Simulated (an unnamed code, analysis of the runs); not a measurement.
# Scatterers in a linear Pt chain, part 3 of 4

Which defect blocks the current most, and in which spin?

unnamed code; DFT PBE, plane waves, PAW; relaxation of a chain's period (the session's first sound run).

So far, transmission at the energy nearest the Fermi level, one spin: step 4 (transmission between the leads, 13 atoms, defect one atom …) 1.67.

### Step 6. Relaxing the junction

This step: DFT PBE, plane waves, PAW; relaxation of a junction in a chain, ends held (unnamed code).

System of this step: linear Pt chain, HH set into the chain. The cell holds 15 atoms: 13 Pt and 2 H. Cell: a = 7.500 Å, b = 7.500 Å, c = 32.063 Å, α = 90.0°, β = 90.0°, γ = 90.0°. Regions: held atoms, 7 atoms (7 Pt); free atoms, 8 atoms (6 Pt and 2 H). Vacuum lies along a and b. The structure's axis is c.

8 atoms at the defect are free to relax, while 7 stay where the perfect chain has them, so that the ends still repeat as a lead.

input.yaml reads:

```yaml
crystal:
  lattice:
    - [7.5, 0.0, 0.0]
    - [0.0, 7.5, 0.0]
    - [0.0, 0.0, 32.0631103835]
  atoms:
    - { symbol: Pt, position: [0.5, 0.5, 0.0] }
    - { symbol: Pt, position: [0.5, 0.5, 0.073340239] }
    - { symbol: Pt, position: [0.5, 0.5, 0.146680478] }
    - { symbol: Pt, position: [0.5, 0.5, 0.220020717] }
    - { symbol: Pt, position: [0.5, 0.5, 0.293360957] }
    - { symbol: Pt, position: [0.5, 0.5, 0.366701196] }
    - { symbol: Pt, position: [0.5, 0.5, 0.440041435] }
    - { symbol: Pt, position: [0.5, 0.5, 0.559958565] }
    - { symbol: Pt, position: [0.5, 0.5, 0.633298804] }
    - { symbol: Pt, position: [0.5, 0.5, 0.706639043] }
    - { symbol: Pt, position: [0.5, 0.5, 0.779979283] }
    - { symbol: Pt, position: [0.5, 0.5, 0.853319522] }
    - { symbol: Pt, position: [0.5, 0.5, 0.926659761] }
    - { symbol: H, position: [0.5, 0.5, 0.489521974] }
    - { symbol: H, position: [0.5, 0.5, 0.516032191] }
kpoints:
  mp_grid: { grid: [1, 1, 2] }
scf:
  occupations: { method: fermi_dirac, width: 0.05 }
hamiltonian:
  xc: pbe
relax:
  constraints: [{ sites: [0, 1, 2, 3, 10, 11, 12] }]
  f_tol: 0.03
  max_steps: 40
```

Started as:

```
$ dft run input.yaml --threads 4 --pin off --max-ram 8192MiB --backend cpu --events-out ev --progress --plain --runs-dir out
```

Numbers of over 12 decimals in the logs are rounded to 6 here.

The log of the run:

```text
[...]
Crystal: 15 atoms, lattice volume = 1803.550 Å³
Basis set: ecut = 420 eV, 35395 PW (Γ), exchange–correlation on 108×108×432 points (8 copies of the dense FFT grid, shifted against one another)
Bands: 142, of which v1, the nominal top of the filled ones, is band 118 counted from 1 (117 counted from 0)
Symmetry: 8 space group operations
[...]
k-points: 2
[...]
SCF iter   1: F=—  HF=-162794.773938 eV  |F-HF|=—  |Δ(HF+E_count)|=         —  Δρ=7.72e-3  dr2=4.25e0  ethr=1.77e-3  ⟨swp⟩=7.0  Hψ=999  notcnv=0  defer=8
[...]
SCF iter  10: F=-162794.748841 eV  HF=-162794.748851 eV  |F-HF|=9.86e-6  |Δ(HF+E_count)|=   1.46e-6  Δρ=1.60e-5  dr2=1.20e-5  ethr=9.53e-9  ⟨swp⟩=4.0  Hψ=852  notcnv=0
SCF 1 converged in 10 iterations: F = -162794.748841 eV  dr2 = 1.20e-5
[...]
relax step   1: F+E_penalty+E_count = -162794.74884066 eV  Δ(F+E_penalty+E_count) = +0.000e0 eV  max|allowed force component| = 4.903e0 eV/Å  Δτ_max = 0.0000 Å  (10 SCF iters, dr2 threshold 2.25e-5 eV, accepted)
[...]
SCF iter   9: F=-162795.380202 eV  HF=-162795.380277 eV  |F-HF|=7.50e-5  |Δ(HF+E_count)|=   1.33e-5  Δρ=4.77e-5  dr2=9.13e-5  ethr=4.24e-8  ⟨swp⟩=3.0  Hψ=912  notcnv=0
SCF 2 converged in 9 iterations: F = -162795.380202 eV  dr2 = 9.13e-5
[...]
relax step   2: F+E_penalty+E_count = -162795.38020234 eV  Δ(F+E_penalty+E_count) = -6.314e-1 eV  max|allowed force component| = 1.899e0 eV/Å  Δτ_max = 0.1589 Å  (9 SCF iters, dr2 threshold 1.00e-4 eV, accepted)
SCF iter   1: F=—  HF=-162795.495385 eV  |F-HF|=—  |Δ(HF+E_count)|=         —  Δρ=3.21e-3  dr2=9.08e-1  ethr=4.81e-4  ⟨swp⟩=4.0  Hψ=555  notcnv=0  defer=15
[...]
SCF iter   8: F=-162795.467138 eV  HF=-162795.467175 eV  |F-HF|=3.63e-5  |Δ(HF+E_count)|=   1.04e-5  Δρ=2.93e-5  dr2=4.60e-5  ethr=4.24e-8  ⟨swp⟩=3.0  Hψ=793  notcnv=0
SCF 3 converged in 8 iterations: F = -162795.467138 eV  dr2 = 4.60e-5
relax step   3: F+E_penalty+E_count = -162795.46713823 eV  Δ(F+E_penalty+E_count) = -8.694e-2 eV  max|allowed force component| = 5.633e-1 eV/Å  Δτ_max = 0.0375 Å  (8 SCF iters, dr2 threshold 1.00e-4 eV, accepted)
[...]
relax step   4: F+E_penalty+E_count = -162795.47701597 eV  Δ(F+E_penalty+E_count) = -9.878e-3 eV  max|allowed force component| = 1.192e-1 eV/Å  Δτ_max = 0.0260 Å  (8 SCF iters, dr2 threshold 2.79e-5 eV, accepted)
SCF iter   1: F=—  HF=-162795.478865 eV  |F-HF|=—  |Δ(HF+E_count)|=         —  Δρ=1.58e-4  dr2=3.91e-4  ethr=1.52e-5  ⟨swp⟩=2.0  Hψ=425  notcnv=0  defer=15
[...]
SCF iter   8: F=-162795.477497 eV  HF=-162795.477497 eV  |F-HF|=2.03e-8  |Δ(HF+E_count)|=   8.55e-8  Δρ=1.11e-6  dr2=4.80e-8  ethr=4.24e-11  ⟨swp⟩=4.0  Hψ=866  notcnv=0
SCF 5 converged in 8 iterations: F = -162795.477497 eV  dr2 = 4.80e-8
[...]
relax step   5: F+E_penalty+E_count = -162795.47749742 eV  Δ(F+E_penalty+E_count) = -4.815e-4 eV  max|allowed force component| = 1.436e-3 eV/Å  Δτ_max = 0.0042 Å  (8 SCF iters, accepted)
SCF converged after 8 iterations
Free energy (F): -162795.477497 eV
[...]
Internal energy: -162795.258385 eV  (E = F + TS)
E sigma→0 (E₀):  -162795.367941 eV
Entropy (-TS):   -0.219113 eV (-14.608 meV/atom)
Fermi energy:    -2.837845 eV
[...]
--- Forces (eV/Å), atoms counted from 1 ---
  atom   1  Pt    -0.00000000     0.00000000     0.00001347
  atom   2  Pt     0.00000000     0.00000000    -0.24512520
  atom   3  Pt     0.00000000     0.00000000     0.03514566
  atom   4  Pt    -0.00000000     0.00000000    -0.70784174
  atom   5  Pt     0.00000000     0.00000000    -0.00088455
  atom   6  Pt     0.00000000     0.00000000    -0.00143564
  atom   7  Pt    -0.00000000     0.00000000     0.00120417
  atom   8  Pt     0.00000000     0.00000000     0.00069166
  atom   9  Pt     0.00000000     0.00000000    -0.00010965
  atom  10  Pt    -0.00000000     0.00000000    -0.00048484
  atom  11  Pt    -0.00000000     0.00000000     0.70825402
  atom  12  Pt    -0.00000000     0.00000000    -0.03520803
  atom  13  Pt     0.00000000     0.00000000     0.24510451
  atom  14  H      0.00000000     0.00000000     0.00100090
  atom  15  H     -0.00000000     0.00000000    -0.00032382
  max |Σ_I F_I| component: 9.34e-7 eV/Å
--- Relaxed structure (5 steps of the walk, 5 accepted, 0 SCFs on fresh bases) ---
  F+E_penalty+E_count = -162795.47749742 eV   max|allowed force component| = 1.436e-3 eV/Å
  atoms:
    - { symbol: Pt, position: [0.5, 0.5, 0.0] }
    - { symbol: Pt, position: [0.5, 0.5, 0.073340239] }
    - { symbol: Pt, position: [0.5, 0.5, 0.146680478] }
    - { symbol: Pt, position: [0.5, 0.5, 0.220021] }
    - { symbol: Pt, position: [0.5, 0.5, 0.291265] }
    - { symbol: Pt, position: [0.5, 0.5, 0.362314] }
    - { symbol: Pt, position: [0.5, 0.5, 0.434630] }
    - { symbol: Pt, position: [0.5, 0.5, 0.565365] }
    - { symbol: Pt, position: [0.5, 0.5, 0.637685] }
    - { symbol: Pt, position: [0.5, 0.5, 0.708736] }
    - { symbol: Pt, position: [0.5, 0.5, 0.779979283] }
    - { symbol: Pt, position: [0.5, 0.5, 0.853320] }
    - { symbol: Pt, position: [0.5, 0.5, 0.926659761] }
    - { symbol: H, position: [0.5, 0.5, 0.486609] }
    - { symbol: H, position: [0.5, 0.5, 0.513385] }
```

Elapsed: 36 s, on 4 threads of Arm Neoverse V1, shared host; peak memory 2.4 GiB.

Relaxation path:

```csv
step,energy less that of the first step (eV),largest force component (eV/Å)
1,0.0000,4.9026
2,-0.6314,1.8993
3,-0.7183,0.5633
4,-0.7282,0.1192
5,-0.7287,0.0014
```

Forces are held to the 8 operations that the run works with; a distortion that breaks them can't arise in this run.

The atoms that moved most (Å):

```csv
atom,dx,dy,dz,length
Pt7,0.000,0.000,-0.174,0.174
Pt8,0.000,0.000,0.173,0.173
Pt6,0.000,0.000,-0.141,0.141
Pt9,0.000,0.000,0.141,0.141
H14,0.000,0.000,-0.093,0.093
H15,0.000,0.000,-0.085,0.085
Pt10,0.000,0.000,0.067,0.067
Pt5,0.000,0.000,-0.067,0.067
```

Numbers from this step:

```
energy at zero smearing : -162795.3679 eV
```

The largest force component on a free atom ends at 0.001 eV/Å, under the limit of 0.03. The first H ends nearest to Pt at 1.67 Å.

### Step 7. The open system, 15 atoms, defect HH set into the chain

This step: DFT PBE, plane waves, PAW; transmission of a junction in a chain (unnamed code).

The transmission is computed for this geometry in the same way.

input.yaml reads:

```yaml
crystal:
  lattice:
    - [7.5, 0.0, 0.0]
    - [0.0, 7.5, 0.0]
    - [0.0, 0.0, 32.0631103835]
  atoms:
    - { symbol: Pt, position: [0.5, 0.5, 0.0] }
    - { symbol: Pt, position: [0.5, 0.5, 0.073340239] }
    - { symbol: Pt, position: [0.5, 0.5, 0.146680478] }
    - { symbol: Pt, position: [0.5, 0.5, 0.220020717] }
    - { symbol: Pt, position: [0.5, 0.5, 0.2912645322] }
    - { symbol: Pt, position: [0.5, 0.5, 0.3623137114] }
    - { symbol: Pt, position: [0.5, 0.5, 0.4346300748] }
    - { symbol: Pt, position: [0.5, 0.5, 0.5653649555] }
    - { symbol: Pt, position: [0.5, 0.5, 0.6376853593] }
    - { symbol: Pt, position: [0.5, 0.5, 0.708736053] }
    - { symbol: Pt, position: [0.5, 0.5, 0.779979283] }
    - { symbol: Pt, position: [0.5, 0.5, 0.853319522] }
    - { symbol: Pt, position: [0.5, 0.5, 0.926659761] }
    - { symbol: H, position: [0.5, 0.5, 0.4866089885] }
    - { symbol: H, position: [0.5, 0.5, 0.5133846046] }
kpoints:
  mp_grid: { grid: [1, 1, 4] }
scf:
  occupations: { method: fermi_dirac, width: 0.05 }
hamiltonian:
  xc: pbe
output:
  transmission:
    e_range: [-2, 2]
    de: 0.035
    kmesh: [1, 1]
    reduced_basis: true
    leads: [[12, 0]]
  dos: { projected: true, e_range: [-4, 3] }
  write_potential: true
  write_density: true
  volumetric_format: npy
```

The log of the run:

```text
Warning: the atoms were moved onto the symmetric positions of the space group found under crystal.symmetry.tolerance 1.0e-5 (fractional; no operation is sought that the atoms, as they stand in a round, miss by more than twice it, and no atom is moved by as much as it), and the run uses the moved positions. Before a round's move an operation carried an atom to 1.55e-4 Å from where it should land, the largest such dist [...]
[...]
Crystal: 15 atoms, lattice volume = 1803.550 Å³
Basis set: ecut = 420 eV, 35395 PW (Γ)
Bands: 142, of which v1, the nominal top of the filled ones, is band 118 counted from 1 (117 counted from 0)
Symmetry: 16 space group operations
[...]
k-points: 3 of 4
[...]
SCF iter   1: F=—  HF=-162795.429303 eV  |F-HF|=—  |Δ(HF+E_count)|=         —  Δρ=6.91e-3  dr2=1.97e0  ethr=1.77e-3  ⟨swp⟩=6.7  Hψ=1559  notcnv=0  defer=12
[...]
SCF iter  13: F=-162795.466603 eV  HF=-162795.466603 eV  |F-HF|=3.31e-8  |Δ(HF+E_count)|=   3.11e-8  Δρ=1.28e-6  dr2=5.23e-8  ethr=4.24e-11  ⟨swp⟩=12.7  Hψ=1403  notcnv=0
SCF 1 converged in 13 iterations: F = -162795.466603 eV  dr2 = 5.23e-8
[...]
transmission: 40 of 240 steps passed
transmission: 80 of 240 steps passed
[...]
transmission: 240 of 240 steps passed
[...]
SCF converged after 13 iterations
Free energy (F): -162795.466603 eV
[...]
Internal energy: -162795.239873 eV  (E = F + TS)
E sigma→0 (E₀):  -162795.353238 eV
Entropy (-TS):   -0.226730 eV (-15.115 meV/atom)
Fermi energy:    -2.833732 eV
[...]
--- Band table (eV) ---
  k-point 0: bands = [... 114 lower, -3.3117, -3.2459, -2.9570, -2.8536, -2.7833, -2.7833, -2.6619, -2.5422, ... 20 higher]
  k-point 1: bands = [... 114 lower, -3.3085, -3.1711, -2.9521, -2.8126, -2.8126, -2.7679, -2.6722, -2.5405, ... 20 higher]
  k-point 2: bands = [... 114 lower, -3.3069, -3.1640, -2.9216, -2.8418, -2.8418, -2.6898, -2.5986, -2.5587, ... 20 higher]
--- Transmission ---
  basis      : 497 plane waves across, 40 finite elements along
  points     : 1, standing for a mesh of 1 x 1
[...]
filled         : 10.4 meV under the level at which it is neutral
    channels       : 4.000000e0 a spin
[...]
junction   : crystal 0 to crystal 0, 0.48 to 30.19 Å
    transmission   : 1.011654e0 a spin
[...]
conductance    : 1.3922e14 S/m² at 300 K (1.3922e14 on every other energy)
[...]
resistance     : 5.3678e-3 Ω µm² beyond half of each lead's own
```

It took 46 s on 4 threads; peak memory 3.3 GiB.

Numbers from this step:

```
energy at zero smearing                                      : -162795.3532 eV
transmission at the energy nearest the Fermi level, one spin : 1.012
step of the lead's Hamiltonian                               : 29.5 meV
conductance of the junction                                  : 1.011 G₀
```

The transmission, one spin by energy, zero at the Fermi level:

```csv
energy (eV),"transmission, one spin"
-2.000,0.907
-1.790,0.906
-1.615,0.944
-1.405,0.981
-1.195,1.01
-0.985,1.01
-0.810,0.997
-0.600,0.995
-0.495,1.34
-0.390,1.01
-0.215,1.02
-0.005,1.01
0.205,0.931
0.415,0.760
0.590,0.855
0.800,0.895
1.010,0.890
1.185,0.912
1.395,0.932
1.605,0.947
1.815,0.958
```

The open channels of the lead, one spin by energy, zero at the Fermi level:

energy (eV), open channels of the lead, one spin and a bar from the least value:
```
    -2.00       3.00 ############
    -1.90       3.00 ############
    -1.79       3.00 ############
    -1.69       4.00 ##################
    -1.58       6.00 ##############################
    -1.48       6.00 ##############################
    -1.37       6.00 ##############################
    -1.23       6.00 ##############################
    -1.12       6.00 ##############################
    -1.02       6.00 ##############################
    -0.92       6.00 ##############################
    -0.81       6.00 ##############################
    -0.70       6.00 ##############################
    -0.60       6.00 ##############################
    -0.49       6.00 ##############################
    -0.39       4.00 ##################
    -0.28       4.00 ##################
    -0.18       4.00 ##################
    -0.07       4.00 ##################
    -0.01       4.00 ##################
     0.07       4.00 ##################
     0.17       4.00 ##################
     0.28       4.00 ##################
     0.38       3.00 ############
     0.48       3.00 ############
     0.59       3.00 ############
     0.69       3.00 ############
     0.80       3.00 ############
     0.91       1.00 
     1.01       1.00 
     1.11       1.00 
     1.22       1.00 
     1.36       1.00 
     1.47       1.00 
     1.57       1.00 
     1.68       1.00 
     1.78       1.00 
     1.89       1.00 
     1.99       1.00
```

Projected DOS an atom over height of the atomic layer and energy from the Fermi level. Layers: Pt Pt Pt Pt Pt Pt H H Pt Pt Pt Pt Pt Pt Pt (hydrogen named only where alone); broadened by a Gaussian of 0.15 eV, since few k-points sample the long cell.

Ten even steps from '_' (0.0 states/eV) to '@' (7.7 states/eV), each cell a mean:
```
______________________________
______________________________
......________________........
............____..............
......::....____....::........
::....::::::____::::::....::::
........::--____--::........::
--==::..--@@____@@--..::==----
++##==::--@@____@@--::==##++++
====++==::==____==::==++======
====++--====____====--++====**
**++++::**::____::**::++++**++
**==++**++::____::++**++==**==
::::==%%==..____..==%%==::::..
__::..--....____....--..::__..
__..__..__..____..__..__..__..
..________..____..________..__
..__..__....____....__..__..__
____..__....____....__..____..
......__..________..__........
::::..__..________..__..::::__
--..____..________..____..--==
```
Columns: height of the atomic layer (Å) from 2.35 to 32.1 (not evenly spaced); rows upwards: energy from the Fermi level (eV) from -3.98 to 1.47.

The conductance is 1.01 G₀, with 4 channels a spin open in the lead. The lead's Hamiltonian steps by 29.5 meV, which the program calls too much for a lead.

### Step 8. Landauer integrals, 15 atoms

This step: Landauer integrals over the computed T(E), interpolated linearly between its energies (analysis of the runs above).

This step gave:

```yaml
conductance_at_300_k_interpolated_from_t_e: 1.011 G₀
thermopower_at_300_k: 0.5530 μV/K
lorenz_number_over_l0: 0.9955
```

T(E) held rigid; rough near sharp steps of T(E). Table of conductance at 300 K by shift of the leads' level:

```csv
shift of the leads' level (eV),conductance at 300 K (G₀)
-1.65,0.937
-1.55,0.955
-1.45,0.973
-1.40,0.982
-1.30,0.997
-1.20,1.01
-1.10,1.01
-1.05,1.01
-0.95,1.01
-0.85,1.000
-0.75,0.995
-0.65,0.995
-0.60,1.00
-0.50,1.11
-0.40,1.02
-0.30,1.02
-0.20,1.02
-0.15,1.02
-0.05,1.01
0.05,1.01
0.15,0.970
0.20,0.925
0.30,0.792
0.40,0.755
0.50,0.812
0.60,0.857
0.65,0.872
0.75,0.891
0.85,0.886
0.95,0.881
1.05,0.895
1.10,0.902
1.20,0.914
1.30,0.924
1.40,0.932
1.45,0.936
1.55,0.943
1.65,0.949
```

T(E) held rigid; rough near sharp steps of T(E). The thermopower at 300 K by shift of the leads' level:

```csv
shift of the leads' level (eV),thermopower at 300 K (μV/K)
-1.6,-1.38
-1.4,-1.27
-1.2,-0.540
-1.0,0.335
-0.8,0.388
-0.6,-3.23
-0.4,3.10
-0.2,0.0459
0.0,0.553
0.2,8.79
0.4,-3.32
0.6,-3.06
0.8,0.353
1.0,-1.13
1.2,-0.875
1.4,-0.623
1.6,-0.465
```

The two levels move by half the bias each and T(E) is held rigid. Current from the zero-bias T(E) against bias:

```csv
bias (V),current from the zero-bias T(E) (μA)
0.000,0
0.100,7.83
0.200,15.6
0.300,23.4
0.400,31.0
0.500,38.4
0.600,45.5
0.700,52.5
0.800,59.3
0.900,66.3
1.000,73.6
1.100,81.0
1.200,88.3
1.300,95.5
1.400,103
1.500,110
1.600,117
1.700,125
1.800,132
1.900,139
2.000,147
```

The thermopower is 0.553 μV/K. The Lorenz ratio is 1.00, where the Wiedemann-Franz law gives 1. Moving the level by up to 0.1 eV either way gives 0.25 to 2.6 μV/K.

[end of part 3 of 4]

[Logs are printed without paths, hosts, clocks, repeated set-up lines and the standing remarks that a program may print on its own settings, such as how far it seeks lower states.]

[Hosts, paths, dates, database ids (printed as entryN), source tags and the programs' standing remarks are cut or masked in the printed files.]
